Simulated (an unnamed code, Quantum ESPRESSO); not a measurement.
# Tuning the work function of Rh(100), part 8 of 9

Wanted: work-function changes of Rh(100) along a row of adsorbates.

Quantum ESPRESSO 7.5; plane-wave DFT, PBEsol, GBRV ultrasoft pseudopotentials; geometry by the unnamed code with PAW datasets.

So far. Step 12 (Projections on atomic orbitals, Au overlayer): The atomic orbitals miss 0.1 % of the occupied states; for empty states the projections can miss much more. Step 13 (Geometry from the unnamed code, Pd overlayer): The relaxation lowers the energy by 6 meV an atom. Held were the atoms numbered 1, 2 and 3; the forces quoted are those on the free ones.

## 14. Ground state, Pd overlayer

Level of this step: plane-wave DFT, PBEsol, GBRV ultrasoft pseudopotentials (Quantum ESPRESSO 7.5).

Input file Pd.esm.in:

```
&control
  prefix = 'Pd.esm'
  outdir = './out'
  pseudo_dir = './pseudo'
  calculation = 'scf'
  tprnfor = .true.
/
&system
  ibrav = 0
  nat = 6
  ntyp = 2
  ecutwfc = 40
  ecutrho = 200
  occupations = 'smearing'
  smearing = 'mv'
  degauss = 0.02
  assume_isolated = 'esm'
  esm_bc = 'bc1'
/
&electrons
  conv_thr = 1e-07
  mixing_beta = 0.4
  electron_maxstep = 120
  mixing_mode = 'local-TF'
/
ATOMIC_SPECIES
  Rh  102.9055  rh_pbesol_v1.4.uspp.F.UPF
  Pd  106.4200  pd_pbesol_v1.4.uspp.F.UPF
CELL_PARAMETERS angstrom
  2.68700576850000 0.00000000000000 0.00000000000000
  0.00000000000000 2.68700576850000 0.00000000000000
  0.00000000000000 0.00000000000000 26.60000000000000
ATOMIC_POSITIONS crystal
  Rh  0.000000000000 0.000000000000 -0.180831210301
  Rh  0.500000000000 0.500000000000 -0.109402638901
  Rh  0.000000000000 0.000000000000 -0.037974067501
  Rh  0.500000000000 0.500000000000 0.035578328785
  Rh  -0.000000000000 0.000000000000 0.106509218895
  Pd  0.500000000000 0.500000000000 0.180831210301
K_POINTS automatic
  10 10 1 0 0 0
```

Started as:

```bash
$ OMP_NUM_THREADS=1 mpirun -n 4 pw.x -nk 4 -in Pd.esm.in > Pd.esm.out
```

The program printed:

```text
[banner, memory and clock lines left out]
Program PWSCF v.7.5 starts

          URL

     Message from routine setup:
     using ibrav=0 with symmetry is DISCOURAGED, use correct ibrav instead

     G-vector sticks info

     bravais-lattice index     =            0
     lattice parameter (alat)  =       5.0777  a.u.
     unit-cell volume          =    1296.0311 (a.u.)^3
     number of atoms/cell      =            6
     number of atomic types    =            2
     number of electrons       =        91.00
     number of Kohn-Sham states=           55
     kinetic-energy cutoff     =      40.0000  Ry
     charge density cutoff     =     200.0000  Ry
     scf convergence threshold =      1.0E-07
     mixing beta               =       0.4000
     number of iterations used =            8  local-TF  mixing
     Exchange-correlation= SLA  PW   PSX  PSC
                           (   1   4  10   8   0   0   0)

     Effective Screening Medium Method
     Boundary Conditions: Vacuum-Slab-Vacuum
     total charge in unit cell        =   0.0000
     grid points for fit at edges     =        4

     celldm(1)=   5.077705  celldm(2)=   0.000000  celldm(3)=   0.000000
     celldm(4)=   0.000000  celldm(5)=   0.000000  celldm(6)=   0.000000

     crystal axes: (cart. coord. in units of alat)
               a(1) = (   1.000000   0.000000   0.000000 )
               a(2) = (   0.000000   1.000000   0.000000 )
               a(3) = (   0.000000   0.000000   9.899495 )

     reciprocal axes: (cart. coord. in units 2 pi/alat)
               b(1) = (  1.000000  0.000000  0.000000 )
               b(2) = (  0.000000  1.000000  0.000000 )
               b(3) = (  0.000000  0.000000  0.101015 )

     PseudoPot. # 1 for Rh read from file:
     ./pseudo/rh_pbesol_v1.4.uspp.F.UPF
     Pseudo is Ultrasoft + core correction, Zval = 15.0
     Generated by new atomic code, or converted to UPF format
     Using radial grid of  969 points,  7 beta functions with:
                l(1) =   0
                l(2) =   0
                l(3) =   1
                l(4) =   1
                l(5) =   2
                l(6) =   2
                l(7) =   2
     Q(r) pseudized with  8 coefficients,  rinner =    1.200   1.200   1.200
                                                       1.200   1.200

     PseudoPot. # 2 for Pd read from file:
     ./pseudo/pd_pbesol_v1.4.uspp.F.UPF
     Pseudo is Ultrasoft + core correction, Zval = 16.0
     Generated by new atomic code, or converted to UPF format
     Using radial grid of  887 points,  6 beta functions with:
                l(1) =   0
                l(2) =   0
                l(3) =   1
                l(4) =   1
                l(5) =   2
                l(6) =   2
     Q(r) pseudized with  8 coefficients,  rinner =    1.130   1.130   1.130
                                                       1.130   1.130

     atomic species   valence    mass     pseudopotential
     Rh               15.00   102.90550     Rh( 1.00)
     Pd               16.00   106.42000     Pd( 1.00)

      8 Sym. Ops. (no inversion) found

   Cartesian axes

     site n.     atom                  positions (alat units)
         1        Rh     tau(   1) = (   0.0000000   0.0000000  -1.7901377  )
         2        Rh     tau(   2) = (   0.5000000   0.5000000  -1.0830309  )
         3        Rh     tau(   3) = (   0.0000000   0.0000000  -0.3759241  )
         4        Rh     tau(   4) = (   0.5000000   0.5000000   0.3522075  )
         5        Rh     tau(   5) = (   0.0000000   0.0000000   1.0543875  )
         6        Pd     tau(   6) = (   0.5000000   0.5000000   1.7901377  )

     number of k points=    21  Marzari-Vanderbilt smearing, width (Ry)=  0.0200
                       cart. coord. in units 2pi/alat
        k(    1) = (   0.0000000   0.0000000   0.0000000), wk =   0.0200000
        k(    2) = (   0.0000000   0.1000000   0.0000000), wk =   0.0800000
        k(    3) = (   0.0000000   0.2000000   0.0000000), wk =   0.0800000
        k(    4) = (   0.0000000   0.3000000   0.0000000), wk =   0.0800000
        k(    5) = (   0.0000000   0.4000000   0.0000000), wk =   0.0800000
        k(    6) = (   0.0000000  -0.5000000   0.0000000), wk =   0.0400000
        k(    7) = (   0.1000000   0.1000000   0.0000000), wk =   0.0800000
        k(    8) = (   0.1000000   0.2000000   0.0000000), wk =   0.1600000
        k(    9) = (   0.1000000   0.3000000   0.0000000), wk =   0.1600000
        k(   10) = (   0.1000000   0.4000000   0.0000000), wk =   0.1600000
        k(   11) = (   0.1000000  -0.5000000   0.0000000), wk =   0.0800000
        k(   12) = (   0.2000000   0.2000000   0.0000000), wk =   0.0800000
        k(   13) = (   0.2000000   0.3000000   0.0000000), wk =   0.1600000
        k(   14) = (   0.2000000   0.4000000   0.0000000), wk =   0.1600000
        k(   15) = (   0.2000000  -0.5000000   0.0000000), wk =   0.0800000
        k(   16) = (   0.3000000   0.3000000   0.0000000), wk =   0.0800000
        k(   17) = (   0.3000000   0.4000000   0.0000000), wk =   0.1600000
        k(   18) = (   0.3000000  -0.5000000   0.0000000), wk =   0.0800000
        k(   19) = (   0.4000000   0.4000000   0.0000000), wk =   0.0800000
        k(   20) = (   0.4000000  -0.5000000   0.0000000), wk =   0.0800000
        k(   21) = (  -0.5000000  -0.5000000   0.0000000), wk =   0.0200000

     Dense  grid:    62047 G-vectors     FFT dimensions: (  24,  24, 240)

     Smooth grid:    44311 G-vectors     FFT dimensions: (  24,  24, 216)

     Initial potential from superposition of free atoms

     starting charge      87.9995, renormalised to      91.0000

     negative rho (up, down):  3.503E-01 0.000E+00
     Starting wfcs are   72 randomized atomic wfcs

     Self-consistent Calculation

     iteration #  1     ecut=    40.00 Ry     beta= 0.40
     Davidson diagonalization with overlap
     ethr =  1.00E-02,  avg # of iterations =  1.9

     negative rho (up, down):  3.413E-01 0.000E+00

     total energy              =   -1051.11993355 Ry
     estimated scf accuracy    <     221.96404857 Ry

     iteration #  2     ecut=    40.00 Ry     beta= 0.40
     Davidson diagonalization with overlap
     ethr =  1.00E-02,  avg # of iterations =  1.0

     negative rho (up, down):  3.571E-01 0.000E+00

     total energy              =   -1054.22933085 Ry
     estimated scf accuracy    <       6.12301629 Ry

     iteration #  3     ecut=    40.00 Ry     beta= 0.40
     Davidson diagonalization with overlap
     ethr =  6.73E-03,  avg # of iterations =  1.0

[...]
-55.0560 -54.7779 -54.7720 -52.1834 -52.1397 -52.0892 -51.9802 -51.8051
   -51.7036 -51.6945 -51.6735 -51.6352 -51.6036 -51.5863 -51.4761 -51.3903
   -51.0611 -51.0453 -10.8452 -10.8366 -10.2471 -10.2396  -9.3890  -9.3701
    -8.8643  -8.8280  -8.6086  -8.5371  -8.4773  -8.4255  -8.2250  -8.1400
    -7.8927  -7.7911  -7.5958  -7.5248  -7.0495  -6.9918  -6.7775  -6.6360
    -5.9593  -5.7819  -5.7713  -5.4945  -5.1683  -4.9804  -4.8019  -4.6402
    -2.6984  -2.6889  -2.3687  -2.2238  -2.1174  -2.0070   0.8042

          k = 0.2000 0.2000 0.0000 (  5511 PWs)   bands (ev):

   -54.8671 -54.8626 -54.7838 -52.0354 -51.9891 -51.8925 -51.8837 -51.8103
   -51.8077 -51.6740 -51.6533 -51.6248 -51.5842 -51.5626 -51.5277 -51.1701
   -51.1680 -51.0510 -11.0731 -10.3838 -10.0680  -9.6650  -9.6049  -9.3994
    -9.3843  -9.2401  -9.0820  -8.9933  -8.9871  -8.5653  -8.4395  -7.9821
    -7.7842  -7.7630  -7.5051  -7.4529  -7.1693  -7.1649  -7.0171  -6.7837
    -6.7277  -6.6728  -6.4491  -6.1416  -6.0577  -5.9359  -5.7083  -5.2775
    -5.1119  -4.4475  -4.3940  -3.1969  -1.7408  -0.1872   0.9998

          k = 0.2000 0.3000 0.0000 (  5542 PWs)   bands (ev):

   -54.9519 -54.8565 -54.7748 -52.0406 -52.0256 -51.9606 -51.9366 -51.8584
   -51.8124 -51.7122 -51.6872 -51.6482 -51.6198 -51.5854 -51.5461 -51.2769
   -51.1617 -51.0463 -10.5118 -10.1397  -9.8577  -9.8329  -9.6475  -9.3533
    -9.3294  -9.1893  -8.8866  -8.8281  -8.6845  -8.5195  -8.3860  -8.1501
    -7.9793  -7.7292  -7.5248  -7.2243  -7.0885  -7.0526  -6.8988  -6.7986
    -6.6052  -6.4045  -6.1156  -6.0208  -5.8036  -5.6317  -5.4130  -5.0754
    -4.7913  -4.5471  -3.6266  -2.2905  -0.7131   0.8935   2.0580

          k = 0.2000 0.4000 0.0000 (  5549 PWs)   bands (ev):

   -55.0216 -54.8499 -54.7675 -52.1194 -52.0815 -52.0433 -51.9571 -51.8462
   -51.7951 -51.7301 -51.6911 -51.6680 -51.6606 -51.5980 -51.5554 -51.3582
   -51.1559 -51.0433 -10.3841 -10.3195 -10.0693 -10.0525  -9.7712  -9.7217
    -9.3179  -9.1545  -8.9689  -8.8285  -8.5461  -8.3896  -8.1757  -7.8974
    -7.7796  -7.6907  -7.5224  -7.2436  -7.1804  -7.0264  -6.9025  -6.5813
    -6.3832  -5.9904  -5.6427  -5.4587  -5.0835  -4.8936  -4.8396  -4.7082
    -3.9806  -3.5420  -2.5065  -1.2583   0.1486   0.7888   1.7031

          k = 0.2000-0.5000 0.0000 (  5566 PWs)   bands (ev):

   -55.0481 -54.8474 -54.7647 -52.1526 -52.1054 -52.0829 -51.9732 -51.8308
   -51.7772 -51.7137 -51.7090 -51.6817 -51.6770 -51.6039 -51.5579 -51.3876
   -51.1537 -51.0424 -10.4493 -10.4087 -10.1954 -10.1492  -9.8224  -9.7842
    -9.2872  -9.2356  -8.9510  -8.9495  -8.5053  -8.4891  -7.9806  -7.9103
    -7.6608  -7.5847  -7.5237  -7.2704  -7.1769  -7.0617  -6.6989  -6.6968
    -6.1039  -5.8185  -5.4806  -5.3676  -4.9085  -4.6895  -4.6559  -4.5308
    -1.7997  -1.6920  -1.4359  -1.3615  -0.9950  -0.9439   1.3953

          k = 0.3000 0.3000 0.0000 (  5571 PWs)   bands (ev):

   -54.9450 -54.9407 -54.7656 -52.0168 -52.0083 -51.9979 -51.9595 -51.9228
   -51.8801 -51.7517 -51.7255 -51.6624 -51.6598 -51.6487 -51.5740 -51.2723
   -51.2709 -51.0421 -10.4221 -10.1341 -10.0351  -9.8723  -9.7248  -9.5502
    -9.5342  -9.4042  -9.1558  -8.8151  -8.7555  -8.5833  -8.3397  -8.2608
    -8.0877  -7.6209  -6.9628  -6.7475  -6.5312  -6.5015  -6.4924  -6.2919
    -6.1110  -6.0243  -5.9140  -5.8621  -5.7147  -5.6284  -5.1641  -5.0911
    -4.4771  -3.9751  -2.5735  -1.1758   0.3847   1.9290   3.0571

          k = 0.3000 0.4000 0.0000 (  5568 PWs)   bands (ev):

   -55.0120 -54.9355 -54.7582 -52.0915 -52.0563 -52.0443 -51.9802 -51.9024
   -51.8613 -51.7795 -51.7395 -51.6998 -51.6915 -51.6699 -51.5915 -51.3558
   -51.2675 -51.0392 -10.5618 -10.4391 -10.3594 -10.2714  -9.8825  -9.8677
    -9.8148  -9.7299  -9.1260  -9.0171  -8.9349  -8.9213  -8.0875  -7.9696
    -7.3955  -7.2648  -6.7108  -6.5338  -6.4618  -6.2673  -6.0731  -6.0509
    -5.9779  -5.7711  -5.4691  -5.1938  -4.9255  -4.8748  -4.8323  -4.4913
    -3.7478  -2.5944  -1.1921   0.1601   1.2705   1.5517   2.3940

          k = 0.3000-0.5000 0.0000 (  5576 PWs)   bands (ev):

   -55.0382 -54.9328 -54.7554 -52.1245 -52.0822 -52.0767 -51.9905 -51.8790
   -51.8442 -51.7823 -51.7348 -51.7211 -51.7149 -51.6736 -51.5986 -51.3867
   -51.2659 -51.0381 -10.6279 -10.5696 -10.4610 -10.4446 -10.0031  -9.9572
    -9.9430  -9.8673  -9.1506  -9.1245  -9.0554  -9.0301  -7.8791  -7.8121
    -7.1401  -7.0044  -6.7081  -6.5347  -6.4919  -6.2036  -6.1630  -6.0619
    -5.7876  -5.6200  -5.1175  -4.9851  -4.7292  -4.6208  -4.5819  -4.3830
    -1.3861  -1.2857  -0.4271  -0.3687   0.6564   0.7436   2.3491

          k = 0.4000 0.4000 0.0000 (  5574 PWs)   bands (ev):

   -55.0050 -55.0034 -54.7507 -52.1081 -52.1020 -52.0398 -52.0149 -51.9217
   -51.8396 -51.8311 -51.7532 -51.7369 -51.7310 -51.7143 -51.6047 -51.3554
   -51.3535 -51.0360 -10.9264 -10.8508 -10.6190 -10.6056 -10.3135 -10.1889
    -9.9749  -9.9640  -9.4437  -9.4109  -9.0584  -8.9475  -8.1064  -7.9165
    -6.9180  -6.6983  -6.2971  -5.9953  -5.7596  -5.6445  -5.5776  -5.2859
    -5.2815  -5.1530  -4.9202  -4.8798  -4.7830  -4.7150  -4.5639  -4.2599
    -2.9387  -1.3650   0.2516   0.6592   1.6684   2.0203   3.0698

          k = 0.4000-0.5000 0.0000 (  5588 PWs)   bands (ev):

   -55.0303 -55.0013 -54.7478 -52.1339 -52.1205 -52.0582 -52.0233 -51.8994
   -51.8427 -51.8249 -51.7638 -51.7519 -51.7504 -51.7289 -51.6094 -51.3867
   -51.3540 -51.0348 -11.0634 -11.0039 -10.7326 -10.7259 -10.4594 -10.3637
   -10.0680 -10.0551  -9.5853  -9.5840  -9.0380  -9.0306  -7.9362  -7.9039
    -6.6288  -6.5657  -6.2454  -6.0067  -5.6683  -5.3950  -5.2700  -5.1447
    -5.1252  -4.9697  -4.7864  -4.5583  -4.5426  -4.4439  -4.3470  -4.0279
    -1.1376  -1.0878   0.3518   0.3785   2.0530   2.0693   3.6007

          k =-0.5000-0.5000 0.0000 (  5536 PWs)   bands (ev):

   -55.0273 -55.0273 -54.7449 -52.1459 -52.1459 -52.0499 -52.0499 -51.8614
   -51.8614 -51.8271 -51.7831 -51.7660 -51.7660 -51.7452 -51.6128 -51.3868
   -51.3868 -51.0335 -11.2233 -11.1627 -10.8301 -10.8301 -10.6467 -10.5470
   -10.1301 -10.1301  -9.7769  -9.7520  -9.0349  -9.0349  -7.8702  -7.8702
    -6.3553  -6.3553  -6.2651  -5.9980  -5.5486  -5.2531  -4.9091  -4.9091
    -4.8833  -4.7608  -4.5466  -4.2068  -4.1483  -4.1298  -4.0009  -3.6124
    -1.1112  -1.1112   0.6817   0.6817   2.7330   2.7331   4.6023

     the Fermi energy is    -5.1633 ev

!    total energy              =   -1054.27114244 Ry
     estimated scf accuracy    <          6.2E-09 Ry
     smearing contrib. (-TS)   =      -0.00147532 Ry
     internal energy E=F+TS    =   -1054.26966712 Ry

     The total energy is F=E-TS. E is the sum of the following terms:
     one-electron contribution =   29107.24637070 Ry
     hartree contribution      =  -14558.66965014 Ry
     xc contribution           =    -179.75332385 Ry
     ewald contribution        =  -15423.09306383 Ry

     convergence has been achieved in  34 iterations

     negative rho (up, down):  3.604E-01 0.000E+00

     Forces acting on atoms (cartesian axes, Ry/au):

     atom    1 type  1   force =     0.00000000    0.00000000    0.03234819
     atom    2 type  1   force =     0.00000000    0.00000000   -0.02146243
     atom    3 type  1   force =     0.00000000    0.00000000    0.00661303
     atom    4 type  1   force =     0.00000000    0.00000000    0.00223311
     atom    5 type  1   force =     0.00000000    0.00000000   -0.00148504
     atom    6 type  2   force =     0.00000000    0.00000000   -0.01821811

     Total force =     0.043473     Total SCF correction =     0.000909

     XML data file, charge density, pseudopotentials, collected wavefunctions

Note: The following floating-point exceptions are signalling: IEEE_DIVIDE_BY_ZERO IEEE_UNDERFLOW_FLAG
Note: The following floating-point exceptions are signalling: IEEE_DIVIDE_BY_ZERO IEEE_UNDERFLOW_FLAG
Note: The following floating-point exceptions are signalling: IEEE_DIVIDE_BY_ZERO IEEE_UNDERFLOW_FLAG
Note: The following floating-point exceptions are signalling: IEEE_DIVIDE_BY_ZERO IEEE_UNDERFLOW_FLAG
```

Read from the output:

| Property | Result |
| --- | --- |
| free energy | -14344.0896 eV |
| Fermi energy | -5.163 eV |
| vacuum line at the lower end of the cell, over the Fermi level | 5.210 eV |
| vacuum line at the upper end of the cell, over the Fermi level | 5.117 eV |

Electrostatic potential energy of an electron; zero at the Fermi level. Potential energy, planar mean against z:

| z (Å) | potential energy, planar mean (eV) |
| --- | --- |
| -13.0 | 5.21 |
| -12.5 | 5.21 |
| -12.0 | 5.21 |
| -11.5 | 5.21 |
| -11.0 | 5.21 |
| -10.5 | 5.21 |
| -10.0 | 5.21 |
| -9.5 | 5.21 |
| -9.0 | 5.21 |
| -8.5 | 5.21 |
| -8.0 | 5.20 |
| -7.5 | 5.16 |
| -7.0 | 5.05 |
| -6.5 | 4.58 |
| -6.0 | 2.82 |
| -5.5 | -4.33 |
| -5.0 | -14.4 |
| -4.5 | -12.8 |
| -4.0 | -3.70 |
| -3.5 | -7.76 |
| -3.0 | -15.6 |
| -2.5 | -11.4 |
| -2.0 | -3.21 |
| -1.5 | -9.77 |
| -1.0 | -15.9 |
| -0.5 | -9.34 |
| 0.0 | -2.48 |
| 0.5 | -10.7 |
| 1.0 | -15.9 |
| 1.5 | -8.56 |
| 2.0 | -3.79 |
| 2.5 | -12.7 |
| 3.0 | -14.9 |
| 3.5 | -5.85 |
| 4.0 | -2.51 |
| 4.5 | -8.71 |
| 5.0 | -9.77 |
| 5.5 | -3.05 |
| 6.0 | 3.07 |
| 6.5 | 4.60 |
| 7.0 | 4.98 |
| 7.5 | 5.08 |
| 8.0 | 5.11 |
| 8.5 | 5.11 |
| 9.0 | 5.12 |
| 9.5 | 5.12 |
| 10.0 | 5.12 |
| 10.5 | 5.12 |
| 11.0 | 5.12 |
| 11.5 | 5.12 |
| 12.0 | 5.12 |
| 12.5 | 5.12 |
| 13.0 | 5.12 |

The covered face stands at 5.12 eV against 5.25 eV when clean.

Inside the slab this potential holds the local part of the pseudopotentials, which can be repulsive at the nuclei; only its value in the vacuum has a meaning of its own.

(Part 8 of 9 ends here.)

[Logs are printed without paths, hosts, clocks, repeated set-up lines and the standing remarks that a program may print on its own settings, such as how far it seeks lower states.]

[Hosts, paths, dates, database ids (printed as entryN), source tags and the programs' standing remarks are cut or masked in the printed files.]

[Maps of the electrostatic potential energy from the unnamed code leave out the sawtooth potential of an applied field or a dipole correction, so their vacuum need not be flat; planar profiles and work functions include it.]
